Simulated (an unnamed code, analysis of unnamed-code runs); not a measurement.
# Li2O (Fm-3m): the host for defect calculations

Aim: the runs on the perfect crystal Li2O (Fm-3m) that a defect calculation needs first.

Program: the unnamed code. Level of theory: plane-wave PAW DFT, LDA; relaxation of the defect-free supercell from its symmetric sites, in the first sound run; inputs show where later runs differ. Results are calculated unless marked as measured.

## 1. Starting point

The cell holds 72 atoms: 48 Li and 24 O. Cell: a = 10.049 Å, b = 6.355 Å, c = 8.988 Å, α = 90.0°, β = 90.0°, γ = 108.4°.

## 2. Defect free supercell relaxed from its symmetric sites

This cell, the one that will hold the defects, is built from the relaxed host. Its coarser k-points can move the atoms a little, so it is relaxed from the symmetric sites, as the reference for the test of stability.

Input file pristine.symmetric/input.yaml:

```yaml
crystal:
  lattice:
    - [8.9878157545, 4.4939078773, 0.0]
    - [-4.4939078773, 4.4939078773, 0.0]
    - [0.0, 0.0, 8.9878157545]
  atoms:
    - { symbol: Li, position: [0.0, 0.25, 0.125] }
    - { symbol: Li, position: [0.0, 0.75, 0.125] }
    - { symbol: Li, position: [0.1666666667, 0.0833333333, 0.375] }
    - { symbol: Li, position: [0.1666666667, 0.5833333333, 0.375] }
    - { symbol: Li, position: [0.3333333333, 0.4166666667, 0.125] }
    - { symbol: Li, position: [0.3333333333, 0.9166666667, 0.125] }
    - { symbol: Li, position: [0.5, 0.25, 0.375] }
    - { symbol: Li, position: [0.5, 0.75, 0.375] }
    - { symbol: Li, position: [0.6666666667, 0.0833333333, 0.125] }
    - { symbol: Li, position: [0.6666666667, 0.5833333333, 0.125] }
    - { symbol: Li, position: [0.8333333333, 0.4166666667, 0.375] }
    - { symbol: Li, position: [0.8333333333, 0.9166666667, 0.375] }
    - { symbol: Li, position: [0.0, 0.25, 0.375] }
    - { symbol: Li, position: [0.0, 0.75, 0.375] }
    - { symbol: Li, position: [0.1666666667, 0.0833333333, 0.125] }
    - { symbol: Li, position: [0.1666666667, 0.5833333333, 0.125] }
    - { symbol: Li, position: [0.3333333333, 0.4166666667, 0.375] }
    - { symbol: Li, position: [0.3333333333, 0.9166666667, 0.375] }
    - { symbol: Li, position: [0.5, 0.25, 0.125] }
    - { symbol: Li, position: [0.5, 0.75, 0.125] }
    - { symbol: Li, position: [0.6666666667, 0.0833333333, 0.375] }
    - { symbol: Li, position: [0.6666666667, 0.5833333333, 0.375] }
    - { symbol: Li, position: [0.8333333333, 0.4166666667, 0.125] }
    - { symbol: Li, position: [0.8333333333, 0.9166666667, 0.125] }
    - { symbol: O, position: [0.0, 0.0, 0.0] }
    - { symbol: O, position: [0.0, 0.5, 0.0] }
    - { symbol: O, position: [0.1666666667, 0.3333333333, 0.25] }
    - { symbol: O, position: [0.1666666667, 0.8333333333, 0.25] }
    - { symbol: O, position: [0.3333333333, 0.1666666667, 0.0] }
    - { symbol: O, position: [0.3333333333, 0.6666666667, 0.0] }
    - { symbol: O, position: [0.5, 0.0, 0.25] }
    - { symbol: O, position: [0.5, 0.5, 0.25] }
    - { symbol: O, position: [0.6666666667, 0.3333333333, 0.0] }
    - { symbol: O, position: [0.6666666667, 0.8333333333, 0.0] }
    - { symbol: O, position: [0.8333333333, 0.1666666667, 0.25] }
    - { symbol: O, position: [0.8333333333, 0.6666666667, 0.25] }
    - { symbol: Li, position: [0.0, 0.25, 0.625] }
    - { symbol: Li, position: [0.0, 0.75, 0.625] }
    - { symbol: Li, position: [0.1666666667, 0.0833333333, 0.875] }
    - { symbol: Li, position: [0.1666666667, 0.5833333333, 0.875] }
    - { symbol: Li, position: [0.3333333333, 0.4166666667, 0.625] }
    - { symbol: Li, position: [0.3333333333, 0.9166666667, 0.625] }
    - { symbol: Li, position: [0.5, 0.25, 0.875] }
    - { symbol: Li, position: [0.5, 0.75, 0.875] }
    - { symbol: Li, position: [0.6666666667, 0.0833333333, 0.625] }
    - { symbol: Li, position: [0.6666666667, 0.5833333333, 0.625] }
    - { symbol: Li, position: [0.8333333333, 0.4166666667, 0.875] }
    - { symbol: Li, position: [0.8333333333, 0.9166666667, 0.875] }
    - { symbol: Li, position: [0.0, 0.25, 0.875] }
    - { symbol: Li, position: [0.0, 0.75, 0.875] }
    - { symbol: Li, position: [0.1666666667, 0.0833333333, 0.625] }
    - { symbol: Li, position: [0.1666666667, 0.5833333333, 0.625] }
    - { symbol: Li, position: [0.3333333333, 0.4166666667, 0.875] }
    - { symbol: Li, position: [0.3333333333, 0.9166666667, 0.875] }
    - { symbol: Li, position: [0.5, 0.25, 0.625] }
    - { symbol: Li, position: [0.5, 0.75, 0.625] }
    - { symbol: Li, position: [0.6666666667, 0.0833333333, 0.875] }
    - { symbol: Li, position: [0.6666666667, 0.5833333333, 0.875] }
    - { symbol: Li, position: [0.8333333333, 0.4166666667, 0.625] }
    - { symbol: Li, position: [0.8333333333, 0.9166666667, 0.625] }
    - { symbol: O, position: [0.0, 0.0, 0.5] }
    - { symbol: O, position: [0.0, 0.5, 0.5] }
    - { symbol: O, position: [0.1666666667, 0.3333333333, 0.75] }
    - { symbol: O, position: [0.1666666667, 0.8333333333, 0.75] }
    - { symbol: O, position: [0.3333333333, 0.1666666667, 0.5] }
    - { symbol: O, position: [0.3333333333, 0.6666666667, 0.5] }
    - { symbol: O, position: [0.5, 0.0, 0.75] }
    - { symbol: O, position: [0.5, 0.5, 0.75] }
    - { symbol: O, position: [0.6666666667, 0.3333333333, 0.5] }
    - { symbol: O, position: [0.6666666667, 0.8333333333, 0.5] }
    - { symbol: O, position: [0.8333333333, 0.1666666667, 0.75] }
    - { symbol: O, position: [0.8333333333, 0.6666666667, 0.75] }
basis:
  ecutwfc: 420
  xc_grid: 2
hamiltonian:
  xc: lda
kpoints:
  mp_grid: { grid: [1, 1, 1] }
scf:
  occupations: { method: fermi_dirac, width: 0.01 }
  max_iter: 80
output:
  forces: true
relax:
  f_tol: 0.01
  max_steps: 60
  escape_saddle: false
checkpoint:
  write: "../pristine.symmetric.run"
  compress: false
  write_wavefunctions: false
  write_every: 100000
```

Command:

```bash
dft run input.yaml --threads 4 --pin off --max-ram 7536MiB --backend cpu --events-out ev --progress --plain --runs-dir out
```

Numbers of over 12 decimals in the logs are rounded to 6 here.

The log of the run:

```text
[... repeated set-up lines and file paths are left out, and long positions are rounded to six places ...]
Engine: dft, x86_64-unknown-linux-gnu
Pseudopotentials: kind: paw
Pseudopotential: Li, paw, valence charge 3, recommended cutoff 420 eV (normal), Li.paw
Pseudopotential: O, paw, valence charge 6, recommended cutoff 420 eV (normal), O.paw
Functional definition: SPW92
  exchange = slater_x
  correlation = pw_c
Crystal: 72 atoms, lattice volume = 544.532 Å³
Basis set: ecut = 420 eV, 10683 PW (Γ), exchange–correlation on 144×90×128 points (8 copies of the dense FFT grid, shifted against one another)
Bands: 216, of which v1, the nominal top of the filled ones, is band 144 counted from 1 (143 counted from 0)
Symmetry: 192 space group operations
Space group: Fm-3m (ITA 225), of the structure as read, at distance tolerance 8.2e-5 Å
k-points: 1
Non-local potential: Li, projectors of the file, l = 0: 3, l = 1: 2, l = 2: 1
Non-local potential: O, projectors of the file, l = 0: 2, l = 1: 2, l = 2: 1
PAW form: soft (Blöchl's): semilocal exchange-correlation on the pseudo side does not see the compensation charge
PAW frozen core: O, regenerated for the run's functional, and the local potential with it (the file was generated under x = pbe(κ = 0.804, μ = 0.219515), c = pbe(β = 0.066725))
PAW one-centre angular grid: Li, 110 points (default); XC on 64 Gauss nodes
PAW one-centre angular grid: O, 110 points (default); XC on 64 Gauss nodes
Initial density: superposition of atomic densities (neutral atoms: chi_scale 0, normalization atom), corrected by the library's trained network
Initial wavefunctions: pseudopotential atomic-orbital guess
Functional: x = slater, c = lda
SCF iter   1: F=—  HF=-23084.761319 eV  |F-HF|=—  |Δ(HF+E_count)|=         —  Δρ=1.43e-2  dr2=8.53e-1  ethr=1.77e-3  ⟨swp⟩=6.0  Hψ=929  notcnv=0  defer=27
preconditioner: auto → Resta (q_TF=auto, 2.454 Å⁻¹)  ε∞=3.0  [insulator: Δε(μ)=4.715 eV  Ē_g=15.432 eV  σ=0.010 eV  W_gap=1.00  n_scr=134 (ndim 8)  ℏωp=22.0 eV  f_vac=0.000  D(μ)=0.00/eV (n_scr^D=0)  ε∞_Penn≈3.0]
SCF iter   2: F=—  HF=-23084.346917 eV  |F-HF|=—  |Δ(HF+E_count)|=   4.14e-1  Δρ=5.20e-3  dr2=1.10e-1  ethr=2.96e-4  ⟨swp⟩=2.0  Hψ=300  notcnv=0  defer=64
SCF iter   3: F=—  HF=-23084.279653 eV  |F-HF|=—  |Δ(HF+E_count)|=   6.73e-2  Δρ=9.06e-4  dr2=2.79e-3  ethr=3.83e-5  ⟨swp⟩=3.0  Hψ=301  notcnv=0  defer=66
SCF iter   4: F=—  HF=-23084.279149 eV  |F-HF|=—  |Δ(HF+E_count)|=   5.04e-4  Δρ=1.76e-4  dr2=1.28e-4  ethr=9.68e-7  ⟨swp⟩=2.0  Hψ=171  notcnv=0  defer=66
SCF iter   5: F=—  HF=-23084.279554 eV  |F-HF|=—  |Δ(HF+E_count)|=   4.05e-4  Δρ=2.13e-5  dr2=1.51e-6  ethr=4.44e-8  ⟨swp⟩=2.0  Hψ=191  notcnv=0  defer=66
SCF iter   6: F=-23084.279554 eV  HF=-23084.279554 eV  |F-HF|=3.27e-8  |Δ(HF+E_count)|=   1.22e-7  Δρ=4.04e-6  dr2=4.65e-8  ethr=5.26e-10  ⟨swp⟩=4.0  Hψ=510  notcnv=0
SCF 1 converged in 6 iterations: F = -23084.279554 eV  dr2 = 4.65e-8
  greatest PAW one-centre occupation: 1.001 electrons in one spin orbital (limit 2), on the Li atom at site 47 (counted from 0), in its partial waves of l = 0
relax step   1: F+E_penalty+E_count = -23084.27955404 eV  Δ(F+E_penalty+E_count) = +0.000e0 eV  max|allowed force component| = 6.140e-2 eV/Å  Δτ_max = 0.0000 Å  (6 SCF iters, dr2 threshold 2.50e-6 eV, accepted)
[... the SCF cycles and remarks between the steps are left out from here to the last step ...]
relax step   2: F+E_penalty+E_count = -23084.28473167 eV  Δ(F+E_penalty+E_count) = -5.178e-3 eV  max|allowed force component| = 4.527e-2 eV/Å  Δτ_max = 0.0020 Å  (6 SCF iters, dr2 threshold 2.36e-7 eV, accepted)
relax step   3: F+E_penalty+E_count = -23084.29089763 eV  Δ(F+E_penalty+E_count) = -6.166e-3 eV  max|allowed force component| = 2.097e-5 eV/Å  Δτ_max = 0.0057 Å  (6 SCF iters, dr2 threshold 1.28e-7 eV, accepted)
iter 1 solved again at ethr=1.00e-12 eV; its pass at ethr=3.10e-3 eV (dr2=1.65e-10 eV) is discarded
SCF iter   1: F=—  HF=-23084.290898 eV  |F-HF|=—  |Δ(HF+E_count)|=         —  Δρ=2.27e-7  dr2=1.24e-10  ethr=1.00e-12  ⟨swp⟩=2.0  Hψ=597  notcnv=0  defer=65
iter 2 did not close the SCF: its close was put off for the readings that it lacked (scf_convergence_deferred on its scf_iter line)
SCF iter   2: F=-23084.290898 eV  HF=-23084.290898 eV  |F-HF|=5.46e-11  |Δ(HF+E_count)|=  1.20e-10  Δρ=1.32e-7  dr2=4.44e-11  ethr=1.00e-12  ⟨swp⟩=1.0  Hψ=150  notcnv=0  defer=65
iter 3 did not close the SCF: its close was put off for the readings that it lacked (scf_convergence_deferred on its scf_iter line)
SCF iter   3: F=-23084.290898 eV  HF=-23084.290898 eV  |F-HF|=1.46e-11  |Δ(HF+E_count)|=  5.46e-11  Δρ=9.05e-9  dr2=3.25e-13  ethr=1.00e-12  ⟨swp⟩=1.0  Hψ=150  notcnv=0  defer=65
iter 4 did not close the SCF: its close was put off for the readings that it lacked (scf_convergence_deferred on its scf_iter line)
SCF iter   4: F=-23084.290898 eV  HF=-23084.290898 eV  |F-HF|=0.00e0  |Δ(HF+E_count)|=  1.46e-11  Δρ=2.94e-9  dr2=3.29e-14  ethr=1.00e-12  ⟨swp⟩=1.0  Hψ=150  notcnv=0  defer=65
iter 5 did not close the SCF: its close was put off for the readings that it lacked (scf_convergence_deferred on its scf_iter line)
SCF iter   5: F=-23084.290898 eV  HF=-23084.290898 eV  |F-HF|=7.28e-12  |Δ(HF+E_count)|=  7.28e-12  Δρ=4.40e-10  dr2=7.48e-16  ethr=1.00e-12  ⟨swp⟩=1.0  Hψ=150  notcnv=0  defer=65
SCF iter   6: F=-23084.290898 eV  HF=-23084.290898 eV  |F-HF|=3.64e-12  |Δ(HF+E_count)|=    0.00e0  Δρ=7.45e-11  dr2=1.73e-17  ethr=1.00e-12  ⟨swp⟩=1.0  Hψ=370  notcnv=0
SCF 4 converged in 6 iterations: F = -23084.290898 eV  dr2 = 1.73e-17
relax step   4: F+E_penalty+E_count = -23084.29089763 eV  Δ(F+E_penalty+E_count) = -2.183e-11 eV  max|allowed force component| = 2.128e-5 eV/Å  Δτ_max = 0.0000 Å  (6 SCF iters, accepted)
SCF converged after 6 iterations
Free energy (F): -23084.290898 eV
Harris-Foulkes:  -23084.290898 eV  (|F-HF|=3.64e-12)
Internal energy: -23084.290898 eV  (E = F + TS)
E sigma→0 (E₀):  -23084.290898 eV
Fermi energy:    5.657180 eV
--- Per-component energies (eV) ---
  E_band       = -3979.812965
  E_kinetic    = 5361.096976
  E_local      = -13139.395334  (includes V_loc(G=0)·N_el)
  E_nonlocal   = -370.759148
  E_hartree    = 4298.424966
  E_xc         = -2311.679789
  E_vxc        = -2983.629058  (∫ρ·V_xc dr)
  E_paw        = -4430.308821  (= ΣΔE_a)
  E_vpaw       = -1444.037764  (= ΣTr[D̂ρ^β])
  E_aug_tail   = 0.061431  (compensation charges beyond the density's cutoff)
  E_ewald      = -12494.057294
  E_core_change = 2.326116  (= ΣΔE_core)
  E_smearing   = -0.000000  (= −TS)
  E_closure    = 0.000000  (closes the sum)
  Σ components = -23084.290898   (vs F -23084.290898, Δ=0.00e0)
--- Forces (eV/Å), atoms counted from 1 ---
  atom   1  Li     0.00000000     0.00000000     0.00002128
  atom   2  Li    -0.00000000     0.00000000     0.00002128
  atom   3  Li     0.00000000    -0.00000000     0.00002128
  atom   4  Li     0.00000000    -0.00000000     0.00002128
  atom   5  Li    -0.00000000    -0.00000000     0.00002128
  atom   6  Li     0.00000000    -0.00000000     0.00002128
  atom   7  Li    -0.00000000     0.00000000     0.00002128
  atom   8  Li     0.00000000     0.00000000     0.00002128
  atom   9  Li     0.00000000     0.00000000     0.00002128
  atom  10  Li    -0.00000000     0.00000000     0.00002128
  atom  11  Li     0.00000000    -0.00000000     0.00002128
  atom  12  Li     0.00000000    -0.00000000     0.00002128
  atom  13  Li     0.00000000     0.00000000    -0.00002128
  atom  14  Li    -0.00000000     0.00000000    -0.00002128
  atom  15  Li    -0.00000000     0.00000000    -0.00002128
  atom  16  Li     0.00000000    -0.00000000    -0.00002128
  atom  17  Li    -0.00000000    -0.00000000    -0.00002128
  atom  18  Li     0.00000000    -0.00000000    -0.00002128
  atom  19  Li     0.00000000    -0.00000000    -0.00002128
  atom  20  Li    -0.00000000     0.00000000    -0.00002128
  atom  21  Li    -0.00000000     0.00000000    -0.00002128
  atom  22  Li    -0.00000000     0.00000000    -0.00002128
  atom  23  Li     0.00000000     0.00000000    -0.00002128
  atom  24  Li    -0.00000000     0.00000000    -0.00002128
  atom  25  O     -0.00000000     0.00000000     0.00000000
  atom  26  O     -0.00000000    -0.00000000     0.00000000
  atom  27  O     -0.00000000    -0.00000000    -0.00000000
  atom  28  O      0.00000000    -0.00000000     0.00000000
  atom  29  O      0.00000000     0.00000000    -0.00000000
  atom  30  O      0.00000000    -0.00000000     0.00000000
  atom  31  O     -0.00000000     0.00000000     0.00000000
  atom  32  O     -0.00000000    -0.00000000    -0.00000000
  atom  33  O     -0.00000000     0.00000000    -0.00000000
  atom  34  O     -0.00000000     0.00000000     0.00000000
  atom  35  O     -0.00000000     0.00000000     0.00000000
  atom  36  O      0.00000000     0.00000000    -0.00000000
  atom  37  Li     0.00000000    -0.00000000     0.00002128
  atom  38  Li     0.00000000     0.00000000     0.00002128
  atom  39  Li     0.00000000     0.00000000     0.00002128
  atom  40  Li     0.00000000    -0.00000000     0.00002128
  atom  41  Li    -0.00000000     0.00000000     0.00002128
  atom  42  Li    -0.00000000    -0.00000000     0.00002128
  atom  43  Li     0.00000000    -0.00000000     0.00002128
  atom  44  Li     0.00000000     0.00000000     0.00002128
  atom  45  Li     0.00000000    -0.00000000     0.00002128
  atom  46  Li    -0.00000000    -0.00000000     0.00002128
  atom  47  Li     0.00000000     0.00000000     0.00002128
  atom  48  Li    -0.00000000     0.00000000     0.00002128
  atom  49  Li     0.00000000     0.00000000    -0.00002128
  atom  50  Li     0.00000000     0.00000000    -0.00002128
  atom  51  Li    -0.00000000     0.00000000    -0.00002128
  atom  52  Li    -0.00000000    -0.00000000    -0.00002128
  atom  53  Li    -0.00000000     0.00000000    -0.00002128
  atom  54  Li     0.00000000    -0.00000000    -0.00002128
  atom  55  Li    -0.00000000     0.00000000    -0.00002128
  atom  56  Li    -0.00000000     0.00000000    -0.00002128
  atom  57  Li    -0.00000000    -0.00000000    -0.00002128
  atom  58  Li    -0.00000000    -0.00000000    -0.00002128
  atom  59  Li    -0.00000000     0.00000000    -0.00002128
  atom  60  Li    -0.00000000    -0.00000000    -0.00002128
  atom  61  O      0.00000000    -0.00000000    -0.00000000
  atom  62  O      0.00000000    -0.00000000    -0.00000000
  atom  63  O      0.00000000    -0.00000000    -0.00000000
  atom  64  O      0.00000000    -0.00000000     0.00000000
  atom  65  O      0.00000000    -0.00000000     0.00000000
  atom  66  O      0.00000000     0.00000000    -0.00000000
  atom  67  O     -0.00000000     0.00000000    -0.00000000
  atom  68  O     -0.00000000     0.00000000    -0.00000000
  atom  69  O     -0.00000000     0.00000000    -0.00000000
  atom  70  O      0.00000000     0.00000000     0.00000000
  atom  71  O     -0.00000000     0.00000000     0.00000000
  atom  72  O      0.00000000     0.00000000    -0.00000000
  max |Σ_I F_I| component: 1.76e-19 eV/Å
--- Relaxed structure (4 steps of the walk, 4 accepted, 0 SCFs on fresh bases) ---
  F+E_penalty+E_count = -23084.29089763 eV   max|allowed force component| = 2.128e-5 eV/Å
  atoms:
    - { symbol: Li, position: [0.0, 0.250000, 0.124143] }
    - { symbol: Li, position: [0.0, 0.75, 0.124143] }
    - { symbol: Li, position: [0.166667, 0.083333, 0.374143] }
    - { symbol: Li, position: [0.166667, 0.583333, 0.374143] }
    - { symbol: Li, position: [0.333333, 0.416667, 0.124143] }
    - { symbol: Li, position: [0.333333, 0.916667, 0.124143] }
    - { symbol: Li, position: [0.500000, 0.250000, 0.374143] }
    - { symbol: Li, position: [0.5, 0.75, 0.374143] }
    - { symbol: Li, position: [0.666667, 0.083333, 0.124143] }
    - { symbol: Li, position: [0.666667, 0.583333, 0.124143] }
    - { symbol: Li, position: [0.833333, 0.416667, 0.374143] }
    - { symbol: Li, position: [0.833333, 0.916667, 0.374143] }
    - { symbol: Li, position: [0.0, 0.250000, 0.375857] }
    - { symbol: Li, position: [0.0, 0.75, 0.375857] }
    - { symbol: Li, position: [0.166667, 0.083333, 0.125857] }
    - { symbol: Li, position: [0.166667, 0.583333, 0.125857] }
    - { symbol: Li, position: [0.333333, 0.416667, 0.375857] }
    - { symbol: Li, position: [0.333333, 0.916667, 0.375857] }
    - { symbol: Li, position: [0.500000, 0.250000, 0.125857] }
    - { symbol: Li, position: [0.5, 0.75, 0.125857] }
    - { symbol: Li, position: [0.666667, 0.083333, 0.375857] }
    - { symbol: Li, position: [0.666667, 0.583333, 0.375857] }
    - { symbol: Li, position: [0.833333, 0.416667, 0.125857] }
    - { symbol: Li, position: [0.833333, 0.916667, 0.125857] }
    - { symbol: O, position: [0, 0, 0] }
    - { symbol: O, position: [0.0, 0.500000, 0] }
    - { symbol: O, position: [0.166667, 0.333333, 0.250000] }
    - { symbol: O, position: [0.166667, 0.833333, 0.250000] }
    - { symbol: O, position: [0.333333, 0.166667, 0] }
    - { symbol: O, position: [0.333333, 0.666667, 0] }
    - { symbol: O, position: [0.500000, 0.0, 0.250000] }
    - { symbol: O, position: [0.500000, 0.5, 0.250000] }
    - { symbol: O, position: [0.666667, 0.333333, 0] }
    - { symbol: O, position: [0.666667, 0.833333, 0] }
    - { symbol: O, position: [0.833333, 0.166667, 0.250000] }
    - { symbol: O, position: [0.833333, 0.666667, 0.250000] }
    - { symbol: Li, position: [0.0, 0.250000, 0.624143] }
    - { symbol: Li, position: [0.0, 0.75, 0.624143] }
    - { symbol: Li, position: [0.166667, 0.083333, 0.874143] }
    - { symbol: Li, position: [0.166667, 0.583333, 0.874143] }
    - { symbol: Li, position: [0.333333, 0.416667, 0.624143] }
    - { symbol: Li, position: [0.333333, 0.916667, 0.624143] }
    - { symbol: Li, position: [0.500000, 0.250000, 0.874143] }
    - { symbol: Li, position: [0.5, 0.75, 0.874143] }
    - { symbol: Li, position: [0.666667, 0.083333, 0.624143] }
    - { symbol: Li, position: [0.666667, 0.583333, 0.624143] }
    - { symbol: Li, position: [0.833333, 0.416667, 0.874143] }
    - { symbol: Li, position: [0.833333, 0.916667, 0.874143] }
    - { symbol: Li, position: [0.0, 0.250000, 0.875857] }
    - { symbol: Li, position: [0.0, 0.75, 0.875857] }
    - { symbol: Li, position: [0.166667, 0.083333, 0.625857] }
    - { symbol: Li, position: [0.166667, 0.583333, 0.625857] }
    - { symbol: Li, position: [0.333333, 0.416667, 0.875857] }
    - { symbol: Li, position: [0.333333, 0.916667, 0.875857] }
    - { symbol: Li, position: [0.500000, 0.250000, 0.625857] }
    - { symbol: Li, position: [0.5, 0.75, 0.625857] }
    - { symbol: Li, position: [0.666667, 0.083333, 0.875857] }
    - { symbol: Li, position: [0.666667, 0.583333, 0.875857] }
    - { symbol: Li, position: [0.833333, 0.416667, 0.625857] }
    - { symbol: Li, position: [0.833333, 0.916667, 0.625857] }
    - { symbol: O, position: [0, 0, 0.500000] }
    - { symbol: O, position: [0.0, 0.500000, 0.500000] }
    - { symbol: O, position: [0.166667, 0.333333, 0.750000] }
    - { symbol: O, position: [0.166667, 0.833333, 0.750000] }
    - { symbol: O, position: [0.333333, 0.166667, 0.500000] }
    - { symbol: O, position: [0.333333, 0.666667, 0.500000] }
    - { symbol: O, position: [0.500000, 0.0, 0.750000] }
    - { symbol: O, position: [0.500000, 0.5, 0.750000] }
    - { symbol: O, position: [0.666667, 0.333333, 0.500000] }
    - { symbol: O, position: [0.666667, 0.833333, 0.500000] }
    - { symbol: O, position: [0.833333, 0.166667, 0.750000] }
    - { symbol: O, position: [0.833333, 0.666667, 0.750000] }
```

The job ended after 6 s (4 threads of Intel Xeon Platinum 8488C (Sapphire Rapids), shared host; peak memory 0.73 GiB; 20 s of CPU time).

Step by step:

```tsv
step	energy less that of the first step (eV)	largest force component (eV/Å)
1	0.0000	0.0614
2	-0.0052	0.0453
3	-0.0113	0.0000
4	-0.0113	0.0000
```

Forces are held to the 192 operations that the run works with; a distortion that breaks them can't arise in this run.

(Part 1 of 2 ends here.)

[Logs are printed without paths, hosts, clocks, repeated set-up lines and the standing remarks that a program may print on its own settings, such as how far it seeks lower states.]

[Hosts, paths, dates, database ids (printed as entryN), source tags and the programs' standing remarks are cut or masked in the printed files.]

[Runs of the host that timed out are not shown.]

[For some hosts the program warned that the k-mesh of the response run may be too coarse for force constants and the static dielectric constant; such warnings are not always shown.]
